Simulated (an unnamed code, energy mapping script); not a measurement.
# KCrBr3 in a distorted perovskite structure: exchange couplings from total energies (octahedra turned by 15°)

Aim: the exchange couplings of KCrBr3 in a distorted perovskite structure from the energies of a few collinear orders, and the ordering temperature that they give.

Program: the unnamed code. Level of theory: PBEsol with U = 3.32 eV on Cr d, ortho-atomic projectors; plane waves, U on orthogonalised atomic orbitals unless named otherwise, collinear spin, no spin–orbit coupling. Results are calculated unless marked as measured.

This is a report of a sequence of runs, with most program output left out.

### 1. Set-up

The structure is tetragonal, space group P4/mbm (No. 127). Conventional cell: a = 7.140 Å, b = 7.140 Å, c = 5.227 Å, α = 90.00°, β = 90.00°, γ = 90.00°. Nearest to K lie 12 Br at 3.20 to 4.13 Å. Nearest to Cr lie 6 Br at 2.61 Å. Br has 2 Cr at 2.61 Å and 4 K at 3.57 Å nearest. Nearest to Br lie 2 Cr at 2.61 Å and 4 K at 3.20 to 4.13 Å. perovskite prototype, lattice guessed from radii. Farther neighbours and most contacts between anions are not listed.

This cell was built for the study (perovskite prototype, lattice guessed from radii), not taken from an experiment; the compound need not form in this structure.

The parent cell was relaxed beforehand in the unnamed code under PBEsol with U = 3.15 eV on Cr d, ortho-atomic projectors, from parallel moments.

This cell differs from the relaxed one by: octahedra turned by 15°. The bonds from the magnetic cation to the anions keep their length, so the cell shrinks in the plane.

A Hubbard U penalises fractional filling of the shell. It raises the cost of virtual hops to the neighbours, so couplings that rest on such hops usually weaken.

### 2. Seed run in the crystal's own cell

A corrected shell can settle in several orbital fillings. One parallel run, with an occupation width a fifth wider than the orders use, therefore is to supply the occupation matrices. All orders start from them.

File input.yaml:

```yaml
crystal:
  lattice:
    - [5.0489795099, 5.0489795099, 0.0]
    - [-5.0489795099, 5.0489795099, 0.0]
    - [0.0, 0.0, 5.227088222]
  atoms:
    - { symbol: K, position: [0.0, 0.5, 0.5] }
    - { symbol: K, position: [0.5, 0.0, 0.5] }
    - { symbol: Cr, position: [0.0, 0.0, 0.0], spin: 3.0 }
    - { symbol: Cr, position: [0.5, 0.5, 0.0], spin: 3.0 }
    - { symbol: Br, position: [0.0, 0.0, 0.5] }
    - { symbol: Br, position: [0.5, 0.5, 0.5] }
    - { symbol: Br, position: [0.316987298, 0.183012702, 0.0] }
    - { symbol: Br, position: [0.683012702, 0.816987298, 0.0] }
    - { symbol: Br, position: [0.183012702, 0.683012702, 0.0] }
    - { symbol: Br, position: [0.816987298, 0.316987298, 0.0] }
magnetization:
  spin_polarized: true
kpoints:
  mp_grid: { grid: [5, 5, 7] }
hamiltonian:
  xc: pbesol
  hubbard:
    sites: [{ species: Cr, l: d, u_eff: 3.32 }]
    projectors: ortho-atomic
scf:
  occupations: { method: fermi_dirac, width: 0.06 }
output:
  eigenvalues: true
```

Run with:

```
$ dft run input.yaml --threads 4 --pin off --max-ram 8192MiB --backend cpu --events-out ev --progress --plain --runs-dir out
```

Run time: 2.2 min. Hardware: 4 threads of Arm Neoverse V1, shared host; peak memory 2.8 GiB.

Read from the output:

```
final state                       : ferromagnetic
electrons in the corrected shells : 4.759, 4.759 e
largest moment                    : 3.703 μB
```

### 3. Order 1: parallel, cell A of 10 atoms

Each cell gets its own parallel run on the same mesh, so that most of the mesh error cancels in the differences.

This run holds the same structure in another cell (a 7.140 → 5.227 Å, c 5.227 → 7.140 Å).

File input.yaml:

```yaml
crystal:
  lattice:
    - [0.0, 0.0, 5.227088222]
    - [5.0489795099, 5.0489795099, 0.0]
    - [-5.0489795099, 5.0489795099, 0.0]
  atoms:
    - { symbol: K, position: [0.5, 0.0, 0.5] }
    - { symbol: K, position: [0.5, 0.5, 0.0] }
    - { symbol: Cr, position: [0.0, 0.0, 0.0], spin: 3.0 }
    - { symbol: Cr, position: [0.0, 0.5, 0.5], spin: 3.0 }
    - { symbol: Br, position: [0.5, 0.0, 0.0] }
    - { symbol: Br, position: [0.5, 0.5, 0.5] }
    - { symbol: Br, position: [0.0, 0.316987298, 0.183012702] }
    - { symbol: Br, position: [0.0, 0.683012702, 0.816987298] }
    - { symbol: Br, position: [0.0, 0.183012702, 0.683012702] }
    - { symbol: Br, position: [0.0, 0.816987298, 0.316987298] }
magnetization:
  spin_polarized: true
kpoints:
  mp_grid: { grid: [7, 5, 5] }
hamiltonian:
  xc: pbesol
  hubbard:
    sites:
      - { species: Cr, l: d, u_eff: 3.32 }
      - { site: 2, l: d, u_eff: 3.32, starting_ns: [{ spin: up, occupation_matrix: cr3_major }, { spin: down, occupation_matrix: cr3_minor }] }
      - { site: 3, l: d, u_eff: 3.32, starting_ns: [{ spin: up, occupation_matrix: cr4_major }, { spin: down, occupation_matrix: cr4_minor }] }
    projectors: ortho-atomic
    occupation_matrices:
      cr3_major:
        matrix:
          - [0.719, 0.0, 0.0, 0.0, 0.0]
          - [0.0, 0.994, 0.0, 0.0, 0.0]
          - [0.0, 0.0, 0.994, 0.0, 0.0]
          - [0.0, 0.0, 0.0, 0.792, 0.125]
          - [0.0, 0.0, 0.0, 0.125, 0.914]
      cr3_minor:
        matrix:
          - [0.115, 0.0, 0.0, 0.0, 0.0]
          - [0.0, 0.038, 0.0, 0.0, 0.0]
          - [0.0, 0.0, 0.038, 0.0, 0.0]
          - [0.0, 0.0, 0.0, 0.102, -0.032]
          - [0.0, 0.0, 0.0, -0.032, 0.053]
      cr4_major:
        matrix:
          - [0.719, 0.0, 0.0, 0.0, 0.0]
          - [0.0, 0.994, 0.0, 0.0, 0.0]
          - [0.0, 0.0, 0.994, 0.0, 0.0]
          - [0.0, 0.0, 0.0, 0.792, -0.125]
          - [0.0, 0.0, 0.0, -0.125, 0.914]
      cr4_minor:
        matrix:
          - [0.115, 0.0, 0.0, 0.0, 0.0]
          - [0.0, 0.038, 0.0, 0.0, 0.0]
          - [0.0, 0.0, 0.038, 0.0, 0.0]
          - [0.0, 0.0, 0.0, 0.102, 0.032]
          - [0.0, 0.0, 0.0, 0.032, 0.053]
scf:
  occupations: { method: fermi_dirac, width: 0.05 }
output:
  eigenvalues: true
```

The job ended after 19 s (4 threads; peak memory 1.1 GiB).

Spin moment in the sphere by atom:

| atom | spin moment in the sphere (μB) |
| --- | --- |
| K1 | 0.00 |
| K2 | 0.00 |
| Cr3 | 3.70 |
| Cr4 | 3.70 |
| Br5 | -0.05 |
| Br6 | -0.05 |
| Br7 | -0.06 |
| Br8 | -0.06 |
| Br9 | -0.06 |
| Br10 | -0.06 |

The run ends ferromagnetic.

### 4. Compensated +− start in cell A (10 atoms)

This order reverses 4 of the 4 neighbours at 5.05 Å, counted for an average magnetic atom.

input.yaml, as its differences from that of step 3:

```diff
@@ -9,3 +9,3 @@
     - { symbol: Cr, position: [0.0, 0.0, 0.0], spin: 3.0 }
-    - { symbol: Cr, position: [0.0, 0.5, 0.5], spin: 3.0 }
+    - { symbol: Cr, position: [0.0, 0.5, 0.5], spin: -3.0 }
     - { symbol: Br, position: [0.5, 0.0, 0.0] }
@@ -26,3 +26,3 @@
       - { site: 2, l: d, u_eff: 3.32, starting_ns: [{ spin: up, occupation_matrix: cr3_major }, { spin: down, occupation_matrix: cr3_minor }] }
-      - { site: 3, l: d, u_eff: 3.32, starting_ns: [{ spin: up, occupation_matrix: cr4_major }, { spin: down, occupation_matrix: cr4_minor }] }
+      - { site: 3, l: d, u_eff: 3.32, starting_ns: [{ spin: up, occupation_matrix: cr4_minor }, { spin: down, occupation_matrix: cr4_major }] }
     projectors: ortho-atomic
```

Elapsed: 37 s, on 4 threads; peak memory 1.2 GiB; 2.4 min of CPU time.

Spin moment in the sphere by atom:

| atom | spin moment in the sphere (μB) |
| --- | --- |
| K1 | 0.00 |
| K2 | 0.00 |
| Cr3 | 3.79 |
| Cr4 | -3.46 |
| Br5 | -0.04 |
| Br6 | 0.01 |
| Br7 | 0.02 |
| Br8 | 0.02 |
| Br9 | 0.02 |
| Br10 | 0.02 |

The run ends ferrimagnetic, 202.03 meV a magnetic atom above the parallel order of its cell, a difference that unlike orbital or electronic states can set, not exchange alone (energies taken at zero occupation width, not the printed F).

### 5. The fit

Each energy difference is a sum of couplings weighted by the pairs that the order reverses. A few near shells are fitted to the differences by least squares. Energies are those extrapolated to zero occupation width, not the free energies F.

The orders that converged (zero: parallel moments in the same cell):

| order | atoms | energy (meV a magnetic atom) | moments (μB) | moments kept as typed | opposed neighbours at 5.05 Å |
| --- | --- | --- | --- | --- | --- |
| parallel | 10 | 0.00 | 3.70 | yes | 0 |
| compensated +− | 10 | 202.03 | 3.46 to 3.79 | yes | 4 |

Fitted to E = −Σ J e·e over ordered pairs of unit vectors (J > 0 favours parallel moments):

| pair | distance (Å) | neighbours | J (meV) |
| --- | --- | --- | --- |
| Cr–Cr | 5.05 | 4 | 25.3 |

### 6. What came out

| Property | Result |
| --- | --- |
| couplings | not to be trusted |

**Reading.** Between the runs the occupations of the corrected shell change by more than 0.2 electrons in one orbital, or the parallel runs differ in their moments. Whether a run was caught in another orbital state or the shell answers to the reversal itself, the energy differences hold more than the exchange of fixed moments, so a Heisenberg reading is in doubt. The cell was built from a prototype and relaxed before the change was imposed without further relaxation; a distortion that needs a larger cell, or another structure that the compound may prefer, is not captured.

[Logs and program files are shortened in this print: banners, set-up blocks, solver, clock and traceback lines can be left out without a mark of their own.]

[Logs are printed without paths, hosts, clocks, repeated set-up lines and the standing remarks that a program may print on its own settings, such as how far it seeks lower states.]

[Hosts, paths, dates, database ids (printed as entryN), source tags and the programs' standing remarks are cut or masked in the printed files.]

[Where a cell is said to come from a database of computed structures, the database is the Materials Project.]
